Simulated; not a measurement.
**BAs (honeycomb bilayer): band gap by G0W0 on HSE06**

Aim: the quasiparticle gap of BAs (honeycomb bilayer), starting from HSE06.

Method: HSE06, then G0W0 on it, plane waves, PAW, in the unnamed code.

In doubt: masses and optical values from hybrid runs of this build are listed as unsure (step 3), which bears on the screening that GW takes from such a start.

### Step 1. Starting point

The cell holds 4 atoms: 2 B and 2 As. Cell: a = 3.372 Å, b = 3.372 Å, c = 30.500 Å, α = 90.0°, β = 90.0°, γ = 120.0°. Regions: layer 1 (BAs-hc), 2 atoms (1 B and 1 As); layer 2 (BAs-hc), 2 atoms (1 B and 1 As). Vacuum lies along c.

The structure was relaxed with PBE-D3(BJ). The runs that relaxed it are not among those shown. The Coulomb interaction is cut off across the vacuum.

### Step 2. HSE06 levels on the mesh and at the corners of the zone

HSE06 mixes in a quarter of exact exchange at short range. Exchange couples all pairs of k points, which makes a full band path dear, so levels are read on the mesh and at chosen points.

This step: DFT, HSE06, plane waves, PAW; PAW set soft_1.

Contents of input.yaml:

```yaml
crystal:
  lattice:
    - [3.3724150749, 0.0, 0.0]
    - [-1.6862075375, 2.920597127, 0.0]
    - [0.0, 0.0, 30.5]
  atoms:
    - { symbol: B, position: [0.3333333333, 0.6666666667, 0.4401952518] }
    - { symbol: As, position: [0.6666666667, 0.3333333333, 0.4402614248] }
    - { symbol: B, position: [0.3333333333, 0.6666666667, 0.5598047482] }
    - { symbol: As, position: [0.0, 0.0, 0.5597385752] }
  periodic: [true, true, false]
kpoints:
  mp_grid: { grid: [6, 6, 1] }
  band_path:
    path: [[0.0, 0.0, 0.0], [0.5, 0.0, 0.0], [0.3333333333, 0.3333333333, 0.0]]
    npoints: 1
hamiltonian:
  xc: hse06
  pseudopotentials: { kind: paw, paw: { folder: soft_1 } }
scf:
  occupations: { method: fixed }
  n_extra_bands: 5
output:
  eigenvalues: true
```

Run with:

```
dft run input.yaml --threads 4 --pin off --max-ram 17510MiB --backend cpu --events-out ev --progress --plain --runs-dir out
```

Numbers of over 12 decimals in the logs are rounded to 6 here.

The program printed:

```text
scf.n_extra_bands = 5 over 18 filled bands (N_el = 36.0): the run solves 23 bands
Engine: dft, aarch64-unknown-linux-gnu
Pseudopotentials: kind: paw
Pseudopotential: B, paw, valence charge 3, recommended cutoff 420 eV (normal), soft_1/B.paw
Pseudopotential: As, paw, valence charge 15, recommended cutoff 420 eV (normal), soft_1/As.paw
Functional definition: HSE06
  parameter a = 0.25
  parameter omega = 0.11/bohr
  exchange = pbe_x - a*pbe_x_sr(omega) + a*exact_x_sr(omega)
  correlation = pbe_c
davidson cushion auto → on  (no smearing: the cushion is to keep the highest requested band from converging to the state above it; pin scf.eigensolver.cushion to override)
Crystal: 4 atoms, lattice volume = 300.409 Å³
Basis set: ecut = 420 eV, 5897 PW (Γ)
Bands: 23, of which v1, the nominal top of the filled ones, is band 18 counted from 1 (17 counted from 0)
Symmetry: 12 space group operations
Space group: P-3m1 (ITA 164), of the structure as read, at distance tolerance 6.7e-5 Å
k-points: 7 of 36
Non-local potential: B, projectors of the file, l = 0: 2, l = 1: 2, l = 2: 1
Non-local potential: As, projectors of the file, l = 0: 2, l = 1: 2, l = 2: 3, l = 3: 1
PAW form: soft (Blöchl's): semilocal exchange-correlation on the pseudo side does not see the compensation charge
PAW frozen core: B, regenerated for the run's functional, and the local potential with it (the file was generated under x = pbe(κ = 0.804, μ = 0.219515), c = pbe(β = 0.066725))
PAW frozen core: As, regenerated for the run's functional, and the local potential with it (the file was generated under x = pbe(κ = 0.804, μ = 0.219515), c = pbe(β = 0.066725))
PAW one-centre angular grid: B, 110 points (default); XC on 64 Gauss nodes
PAW one-centre angular grid: As, 590 points (default); XC on 64 Gauss nodes
Initial density: superposition of atomic densities (neutral atoms: chi_scale 0, normalization atom)
Initial wavefunctions: pseudopotential atomic-orbital guess
Functional: x = pbe(κ = 0.804, μ = 0.219515), c = pbe(β = 0.066725), warm-up for x = pbe(κ = 0.804, μ = 0.219515) + 0.25 (exact − pbe) at short range (hse, ω = 0.207870 Å⁻¹), c = pbe(β = 0.066725); HSE06 as pw.x's `hse` composes it (authors' and Libxc's form: `xc: wpbeh`)
iter 1 solved again at ethr=1.18e-2 eV; its pass at ethr=1.00e-1 eV (dr2=4.24e0 eV) is discarded
SCF iter   1: F=—  HF=-10023.880577 eV  |F-HF|=—  |Δ(HF+E_count)|=         —  Δρ=3.25e-2  dr2=4.34e0  ethr=1.18e-2  ⟨swp⟩=4.6  Hψ=936  notcnv=0
preconditioner: auto → none  [insulator: Δε(μ)=0.001 eV  Ē_g=10.398 eV  n_scr=18 (ndim 8)  ℏωp=8.6 eV  f_vac=0.729]
SCF iter   2: F=—  HF=-10022.801292 eV  |F-HF|=—  |Δ(HF+E_count)|=    1.08e0  Δρ=1.49e-2  dr2=7.18e-1  ethr=1.18e-2  ⟨swp⟩=5.1  Hψ=441  notcnv=0  defer=3
SCF iter   3: F=—  HF=-10022.633136 eV  |F-HF|=—  |Δ(HF+E_count)|=   1.68e-1  Δρ=6.26e-3  dr2=7.35e-2  ethr=1.99e-3  ⟨swp⟩=4.0  Hψ=414  notcnv=0  defer=2
iter 4 solved again at ethr=1.90e-5 eV; its pass at ethr=2.04e-4 eV (dr2=6.82e-3 eV) is discarded
SCF iter   4: F=—  HF=-10022.630911 eV  |F-HF|=—  |Δ(HF+E_count)|=   2.23e-3  Δρ=1.19e-3  dr2=7.10e-3  ethr=1.90e-5  ⟨swp⟩=5.7  Hψ=854  notcnv=0  defer=3
SCF iter   5: F=—  HF=-10022.630508 eV  |F-HF|=—  |Δ(HF+E_count)|=   4.03e-4  Δρ=5.36e-4  dr2=3.90e-3  ethr=1.90e-5  ⟨swp⟩=4.6  Hψ=470  notcnv=0  defer=1
SCF iter   6: F=—  HF=-10022.629625 eV  |F-HF|=—  |Δ(HF+E_count)|=   8.83e-4  Δρ=1.94e-4  dr2=7.29e-5  ethr=1.08e-5  ⟨swp⟩=3.7  Hψ=424  notcnv=0  defer=1
SCF iter   7: F=—  HF=-10022.629654 eV  |F-HF|=—  |Δ(HF+E_count)|=   2.91e-5  Δρ=5.16e-5  dr2=7.99e-6  ethr=2.03e-7  ⟨swp⟩=5.1  Hψ=577  notcnv=0  defer=2
SCF iter   8: F=-10022.629654 eV  HF=-10022.629654 eV  |F-HF|=8.22e-8  |Δ(HF+E_count)|=   1.07e-7  Δρ=1.22e-5  dr2=2.77e-7  ethr=2.22e-8  ⟨swp⟩=3.6  Hψ=429  notcnv=0  defer=2
SCF 1 stopped early in 8 iterations: F = -10022.629654 eV  dr2 = 2.77e-7
  greatest PAW one-centre occupation: 0.999 electrons in one spin orbital (limit 2), on the As atom at site 3 (counted from 0), in its partial waves of l = 2
Initial density: handed on by an earlier stage of this run
Initial wavefunctions: those handed on with the density
Functional: x = pbe(κ = 0.804, μ = 0.219515) + 0.25 (exact − pbe) at short range (hse, ω = 0.207870 Å⁻¹), c = pbe(β = 0.066725); HSE06 as pw.x's `hse` composes it (authors' and Libxc's form: `xc: wpbeh`)
Exchange kernel: α = 0.2500, screened, ω = 0.2079 Å⁻¹, Wigner–Seitz truncation, v(0) = 1045.5928 eV·Å³, q-mesh 6×6×1, nearest image of the exchange supercell L = 20.23 Å, pair-density grid 18×18×135, without the augmentation charges, whose exchange is taken in its separable form by FFT convolution over the k-point mesh (sized by the pseudopotential files, 20×20×216 at the most), smooth part of the exact exchange by density-matrix convolution
Frozen-core exchange: fock
[...]
preconditioner: auto → none  [insulator: Δε(μ)=0.668 eV  Ē_g=11.502 eV  n_scr=18 (ndim 8)  ℏωp=8.6 eV  f_vac=0.739]
SCF iter   2: F=—  HF=-10025.184440 eV  |F-HF|=—  |Δ(HF+E_count)|=   1.97e-2  Δρ=1.24e-3  dr2=5.49e-3  ethr=7.69e-9  ⟨swp⟩=8.9  Hψ=976  notcnv=0  defer=9
SCF iter   3: F=—  HF=-10025.184130 eV  |F-HF|=—  |Δ(HF+E_count)|=   3.10e-4  Δρ=4.28e-4  dr2=3.44e-3  ethr=7.69e-9  ⟨swp⟩=9.9  Hψ=967  notcnv=0  defer=4
SCF iter   4: F=—  HF=-10025.193097 eV  |F-HF|=—  |Δ(HF+E_count)|=   8.97e-3  Δρ=4.60e-4  dr2=6.42e-4  ethr=7.69e-9  ⟨swp⟩=8.4  Hψ=943  notcnv=0  defer=13
SCF iter   5: F=—  HF=-10025.192874 eV  |F-HF|=—  |Δ(HF+E_count)|=   2.23e-4  Δρ=9.72e-5  dr2=6.41e-5  ethr=7.69e-9  ⟨swp⟩=6.0  Hψ=736  notcnv=0
SCF iter   6: F=—  HF=-10025.193146 eV  |F-HF|=—  |Δ(HF+E_count)|=   2.73e-4  Δρ=6.90e-5  dr2=4.01e-5  ethr=7.69e-9  ⟨swp⟩=6.1  Hψ=698  notcnv=0  defer=7
SCF iter   7: F=-10025.193136 eV  HF=-10025.193136 eV  |F-HF|=2.07e-7  |Δ(HF+E_count)|=   1.01e-5  Δρ=1.17e-5  dr2=2.90e-6  ethr=7.69e-9  ⟨swp⟩=5.4  Hψ=573  notcnv=0
SCF 2 stopped early in 7 iterations: F = -10025.193136 eV  dr2 = 2.90e-6
hybrid outer 1: dexx = +1.164e-2 eV, tail = 7.00e-5 eV
Exchange kernel: α = 0.2500, screened, ω = 0.2079 Å⁻¹, Wigner–Seitz truncation, v(0) = 1045.5928 eV·Å³, q-mesh 6×6×1, nearest image of the exchange supercell L = 20.23 Å, pair-density grid 18×18×135, without the augmentation charges, whose exchange is taken in its separable form by FFT convolution over the k-point mesh (sized by the pseudopotential files, 20×20×216 at the most), smooth part of the exact exchange by density-matrix convolution
Frozen-core exchange: fock
SCF iter   1: F=—  HF=-10025.193615 eV  |F-HF|=—  |Δ(HF+E_count)|=         —  Δρ=2.70e-5  dr2=1.29e-6  ethr=9.72e-7  ⟨swp⟩=4.0  Hψ=385  notcnv=0
preconditioner: auto → none  [insulator: Δε(μ)=0.634 eV  Ē_g=11.519 eV  n_scr=18 (ndim 8)  ℏωp=8.6 eV  f_vac=0.739]
SCF iter   2: F=—  HF=-10025.193616 eV  |F-HF|=—  |Δ(HF+E_count)|=   1.76e-6  Δρ=1.22e-5  dr2=4.35e-7  ethr=3.06e-9  ⟨swp⟩=5.0  Hψ=671  notcnv=0
SCF iter   3: F=—  HF=-10025.193616 eV  |F-HF|=—  |Δ(HF+E_count)|=   6.68e-8  Δρ=3.98e-6  dr2=2.11e-7  ethr=6.82e-10  ⟨swp⟩=4.1  Hψ=534  notcnv=0
SCF iter   4: F=-10025.193617 eV  HF=-10025.193617 eV  |F-HF|=4.26e-8  |Δ(HF+E_count)|=   1.05e-6  Δρ=4.64e-6  dr2=7.97e-8  ethr=8.72e-11  ⟨swp⟩=5.9  Hψ=646  notcnv=0  defer=10
SCF 3 converged in 4 iterations: F = -10025.193617 eV  dr2 = 7.97e-8
hybrid outer 2: dexx = +1.474e-6 eV, tail = 2.02e-7 eV, Δε = 3.07e-3 eV (about 2.70e-4 eV left of the loop's levels)
NSCF: frozen V_eff on 3 k-points
hybrid SCF converged: 2 outer / 11 inner (+8 warm-up), last move |dexx| = 1.47e-6 eV, tail = 2.02e-7 eV
Stability not checked: this state was not tested for a lower state beside it, because the functional holds exact exchange (a hybrid, or Hartree-Fock), whose exchange loop this test does not read (fock_operator; see scf.lower_state_search)
Free energy (F): -10025.193618 eV
Frozen-core exchange: fock
Harris-Foulkes:  -10025.193618 eV  (|F-HF|=4.26e-8)
Internal energy: -10025.193618 eV  (E = F + TS)
E sigma→0 (E₀):  -10025.193618 eV
Fermi energy:    -5.311426 eV
--- Per-component energies (eV) ---
  E_band       = -1080.139702
  E_kinetic    = 287.228271
  E_local      = -69724.902579  (includes V_loc(G=0)·N_el)
  E_nonlocal   = -771.658174
  E_hartree    = 34837.024864
  E_xc         = -165.719305
  E_vxc        = -178.435534  (∫ρ·V_xc dr)
  E_exx        = -132.651645  (= α·E_x^exact, valence–valence)
  E_paw        = -4088.790186  (= ΣΔE_a)
  E_vpaw       = -101.117186  (= ΣTr[D̂ρ^β])
  E_aug_tail   = 0.000000  (compensation charges beyond the density's cutoff)
  E_ewald      = 29735.820722
  E_core_change = -1.545586  (= ΣΔE_core)
  E_smearing   = -0.000000  (= −TS)
  E_closure    = 0.000000  (closes the sum)
  Σ components = -10025.193618   (vs F -10025.193618, Δ=7.28e-12)
--- Band table (eV; the first three rows and the last of 7) ---
  k-point 0: bands = [... 14 lower, -7.1651, -7.1651, -7.1204, -7.1204, -1.0511, -0.5062, -0.4898, -0.3239, ... 1 higher]
  k-point 1: bands = [... 14 lower, -9.2483, -8.5022, -7.9407, -7.8496, -0.9023, -0.6381, -0.5451, 0.0142, ... 1 higher]
  k-point 2: bands = [... 14 lower, -9.0310, -8.9169, -8.5001, -7.1626, -1.8823, -1.7802, -1.4596, -0.7617, ... 1 higher]
  k-point 6: bands = [... 14 lower, -12.0219, -12.0219, -5.3114, -5.3114, -4.6766, -3.4634, 1.6116, 1.6116, ... 1 higher]
  the weakly bound empty levels are not read free of the cell's end (exact_exchange)
```

Run time: 55 s. Hardware: 4 threads of Arm Neoverse V1, shared host; peak memory 3.8 GiB; 3.4 min of CPU time.

This step gave:

```
gap                             : 0.6348 eV
valence top at                  : K
conduction bottom at            : K
least direct gap                : 0.6348 eV
cell height                     : 30.50 Å
thickness between outer atoms   : 3.648 Å
ionisation potential (top face) : 5.311 eV
electron affinity (top face)    : 4.677 eV
exact-exchange fraction         : 0.25
```

The gap is direct, at (0.333, 0.333, 0.000).

### Step 3. G0W0 on the 6×6×1 mesh

Now the one-shot GW correction: screening in the RPA, then the self-energy of the levels asked for. This step takes PAW set soft_1 files.

This step: G0W0 on HSE06, plane waves, PAW; PAW set soft_1.

input.yaml, the sections that differ from step 2:

```yaml
kpoints:
  mp_grid: { grid: [6, 6, 1] }
scf:
  occupations: { method: fixed }
gw:
  n_empty_bands: 205
  ecut_chi: 45
  qp_bands: [v2, c2]
  qp_kpoints: band_edges
  screening: { model: contour_deformation }
# crystal, hamiltonian: as in step 2
# output: removed
```

The program printed:

```text
[...]
Crystal: 4 atoms, lattice volume = 300.409 Å³
Basis set: ecut = 420 eV, 5897 PW (Γ)
Bands: 22, of which v1, the nominal top of the filled ones, is band 18 counted from 1 (17 counted from 0)
Symmetry: 12 space group operations
[...]
k-points: 7 of 36
[...]
SCF iter   8: F=-10022.629654 eV  HF=-10022.629654 eV  |F-HF|=3.23e-8  |Δ(HF+E_count)|=   6.92e-7  Δρ=9.62e-6  dr2=1.67e-7  ethr=2.76e-8  ⟨swp⟩=3.6  Hψ=430  notcnv=0
SCF 1 stopped early in 8 iterations: F = -10022.629654 eV  dr2 = 1.67e-7
[...]
Frozen-core exchange: fock
SCF iter   1: F=—  HF=-10025.203973 eV  |F-HF|=—  |Δ(HF+E_count)|=         —  Δρ=3.08e-3  dr2=2.74e-2  ethr=4.63e-9  ⟨swp⟩=16.4  Hψ=1406  notcnv=1
[...]
SCF iter   7: F=-10025.193136 eV  HF=-10025.193137 eV  |F-HF|=4.60e-7  |Δ(HF+E_count)|=   1.14e-5  Δρ=1.46e-5  dr2=3.21e-6  ethr=4.63e-9  ⟨swp⟩=5.7  Hψ=592  notcnv=0
SCF 2 stopped early in 7 iterations: F = -10025.193136 eV  dr2 = 3.21e-6
hybrid outer 1: dexx = +1.179e-2 eV, tail = 7.13e-5 eV
[...]
Frozen-core exchange: fock
SCF iter   1: F=—  HF=-10025.193614 eV  |F-HF|=—  |Δ(HF+E_count)|=         —  Δρ=2.68e-5  dr2=1.27e-6  ethr=9.90e-7  ⟨swp⟩=3.7  Hψ=368  notcnv=0
[...]
SCF iter   4: F=-10025.193617 eV  HF=-10025.193617 eV  |F-HF|=3.67e-8  |Δ(HF+E_count)|=   1.09e-6  Δρ=4.82e-6  dr2=8.01e-8  ethr=5.15e-11  ⟨swp⟩=5.9  Hψ=676  notcnv=0  defer=9
SCF 3 converged in 4 iterations: F = -10025.193617 eV  dr2 = 8.01e-8
[...]
NSCF: frozen V_eff on 7 k-points
Exchange-term sweep: 0 of 7 (spin, k) points
Exchange-term sweep: 1 of 7 (spin, k) points
Exchange-term sweep: 2 of 7 (spin, k) points
Exchange-term sweep: 3 of 7 (spin, k) points
Exchange-term sweep: 4 of 7 (spin, k) points
Exchange-term sweep: 5 of 7 (spin, k) points
Exchange-term sweep: 6 of 7 (spin, k) points
Exchange-term sweep: 7 of 7 (spin, k) points
G₀W₀ screening: q 1/7
[... further progress lines ...]
[...]
Free energy (F): -10025.193618 eV
Frozen-core exchange: fock
[...]
Internal energy: -10025.193618 eV  (E = F + TS)
E sigma→0 (E₀):  -10025.193618 eV
Fermi energy:    -5.311407 eV
[...]
--- Band table (eV; the first three rows and the last of 7) ---
  k-point 0: bands = [... 14 lower, -7.1650, -7.1650, -7.1203, -7.1203, -1.0510, -0.5062]
  k-point 1: bands = [... 14 lower, -9.2483, -8.5022, -7.9407, -7.8496, -0.9022, -0.6381]
  k-point 2: bands = [... 14 lower, -9.0309, -8.9169, -8.5001, -7.1626, -1.8823, -1.7802]
  k-point 6: bands = [... 14 lower, -12.0219, -12.0219, -5.3114, -5.3114, -4.6766, -3.4634]
  the weakly bound empty levels are not read free of the cell's end (exact_exchange)
  guard bands above this table: 2 of the run's 22 bands. The solve was not asked for them (output.publish_guard_bands: true or output.eigenvalues: true publishes all)
--- G₀W₀: contour deformation, 7 samples at zero and on the imaginary axis and 2 off it, 36 q-points, 205 empty bands' worth ---
  eigenvalues of the whole cell's RPA ε∞ on this k-mesh (on a slab, of 1 + 4πα/V) = 1.1716, 20.2857, 20.2857; static W/v taken at q = 0 is 0.232926
  gw.qp_kpoints: band_edges: 5 of 7 stored k-points solved, in 1 pass; an edge of the gap read off the rows below is read off those points alone
    valence top: of the k-points left out ik 2 came nearest to being solved in a further pass, in band 18 (counted from 1, as in the quasiparticle table): it holds the edge there only if its correction is more favourable than any solved in that band by at least 1.612 eV; those differ by 0.239 eV
    conduction bottom: of the k-points left out ik 2 came nearest to being solved in a further pass, in band 19 (counted from 1, as in the quasiparticle table): it holds the edge there only if its correction is more favourable than any solved in that band by at least 2.426 eV; those differ by 0.503 eV
  `?` marks the rows in doubt; gw_qp.tsv's column doubts and the gw_qp event give each row's grounds
    ik  band        ε_KS         Σx   Σc(E_QP)       V_xc       Z   E_QP_lin       E_QP  E_QP is
     0    17     -7.1203   -17.7597     2.2604   -15.9075  0.6458    -6.7298    -6.7121  root
     0    18     -7.1203   -17.7597     2.2604   -15.9075  0.6458    -6.7298    -6.7121  root
     0    19     -1.0510    -2.2376    -2.5435    -4.5919  0.7186    -1.2367    -1.2403  root
     0    20     -0.5062    -3.3652    -2.5248    -5.8484  0.6773    -0.5476    -0.5478  root
     1    17     -7.9407   -17.5803     2.4276   -15.5471  0.6322    -7.5642    -7.5464  root
     1    18     -7.8496   -17.6472     2.4073   -15.6404  0.6368    -7.4672    -7.4491  root
     1    19     -0.9022    -8.3399    -4.1606   -12.8140  0.6452    -0.5727    -0.5888  root
     1    20     -0.6381    -8.6833    -4.2893   -13.2966  0.6269    -0.2868    -0.3141  root
     3    17     -6.6464   -13.1494     1.3481   -11.9714  0.6291    -6.4801    -6.4762  root
     3    18     -6.4486   -13.7912     1.4984   -12.4654  0.6393    -6.2795    -6.2761  root
     3    19     -3.3112    -6.9008    -3.4375   -10.4701  0.6488    -3.1772    -3.1794  root
     3    20     -3.1473    -7.9921    -3.1816   -11.3402  0.6479    -2.9768    -2.9809  root
     5    17     -7.1019   -13.2164     1.6007   -11.8091  0.8465    -6.8130    -6.9084  root ?
     5    18     -6.1013   -13.6736     1.2607   -12.5947  0.6462    -5.9230    -5.9195  root
     5    19     -3.1570    -7.4685    -3.3345   -10.9627  0.6486    -2.9940    -2.9974  root
     5    20     -2.4862    -7.6742    -3.6300   -11.4486  0.5953    -2.3351    -2.3418  root ?
     6    17     -5.3114   -13.6778     0.9615   -12.8855  0.6523    -5.1455    -5.1422  root
     6    18     -5.3114   -13.6778     0.9615   -12.8855  0.6523    -5.1455    -5.1422  root
     6    19     -4.6766    -7.4817    -2.8457   -10.5060  0.6562    -4.4940    -4.4981  root
     6    20     -3.4634    -7.4315    -3.3416   -11.0246  1.0498    -2.9208    -3.2119  root ?
```

It took 3.6 min on 4 threads; peak memory 6.3 GiB; 13 min of CPU time.

This step gave:

* bands summed: 223
* plane waves in the screening matrix: 195
* q-points in the mesh: 36
* G0W0 gap on the mesh: 0.6441 eV
* k of the valence top: 0.3333, 0.3333, 0
* k of the conduction bottom: 0.3333, 0.3333, 0
* starting gap on the mesh: 0.6348 eV
* Z at the valence top: 0.6523
* Z at the conduction bottom: 0.6562
* least direct G0W0 gap on the computed points: 0.6441 eV

The gap on the mesh goes from 0.63 eV to 0.64 eV, a correction of +0.01 eV. Between the two edge states, bare exchange in place of the xc potential would open the gap by 3.82 eV, and correlation takes back 3.81 eV.

Limits: finite bands, cutoff and mesh; coarse mesh for a sheet; no spin-orbit coupling. v1 is the top filled band, c1 the lowest empty one. The levels before and after the correction (eV, zero at the valence-band top of each column):

```
       conduction bottom  valence top
HSE06               0.63         0.00
 G0W0               0.64         0.00
```

```
                       level  occupation  energy (eV)
HSE06  (0.333 0.333 0) v2-v1           2        0.000
HSE06     (0.333 0.333 0) c1           0        0.635
HSE06     (0.333 0.333 0) c2           0        1.848
 G0W0  (0.333 0.333 0) v2-v1           2        0.000
 G0W0     (0.333 0.333 0) c1           0        0.644
 G0W0     (0.333 0.333 0) c2           0        1.930
```

How the two edges are built up, in eV (the quasiparticle level is the starting level plus Σx plus Σc less Vxc):

```
 run               edge  start      Σx     Σc     Vxc     Z     QP
G0W0        valence top  -5.31  -13.68   0.96  -12.89  0.65  -5.14
G0W0  conduction bottom  -4.68   -7.48  -2.85  -10.51  0.66  -4.50
```

For a hybrid start, Vxc holds its share of exact exchange.

### Step 4. Outcome

| Item | Value |
| --- | --- |
| HSE06 gap | 0.63 eV, direct |
| G0W0 gap on the mesh | 0.64 eV, from k = (0.333, 0.333, 0.000) to k = (0.333, 0.333, 0.000) |
| GW settings | 6×6×1 mesh, 205 empty bands, screening to 45 eV, PAW set soft_1 files |
| known limits | not at the basis limit; coarse mesh for a sheet; no spin-orbit coupling |

In words: The correction moves the gap on the mesh from 0.63 eV to 0.64 eV (+0.01 eV): the valence edge shifts by +0.17 eV and the conduction edge by +0.18 eV on the run's own scale; in a sheet such absolute shifts are far from their band limit. Z is 0.65 and 0.66 at the edges. The GW step took 3.6 min, about 4.0 times the 55 s of the HSE06 step. Bands and cutoff are finite, so the gap is not at the basis limit. The miss can reach some tenths of an eV and take either sign; the mesh is an error of its own. The mesh in the plane is coarse for a sheet; gap and any exciton binding can still move on denser ones. The many-body steps are scalar-relativistic: spin-orbit coupling is not in them.

[Paths, hosts, dates, memory and timing lines, banners, echoed tables and standing remarks are left out of the program output.]

[Logs are printed without paths, hosts, clocks, repeated set-up lines and the standing remarks that a program may print on its own settings, such as how far it seeks lower states.]

[Runs of the session that timed out or met a known fault of the program may be left out.]

[Cells called generated may have been cut or substituted from an entry of the Crystallography Open Database or the Materials Project.]

[Hosts, paths, dates, database ids (printed as entryN), source tags and the programs' standing remarks are cut or masked in the printed files.]
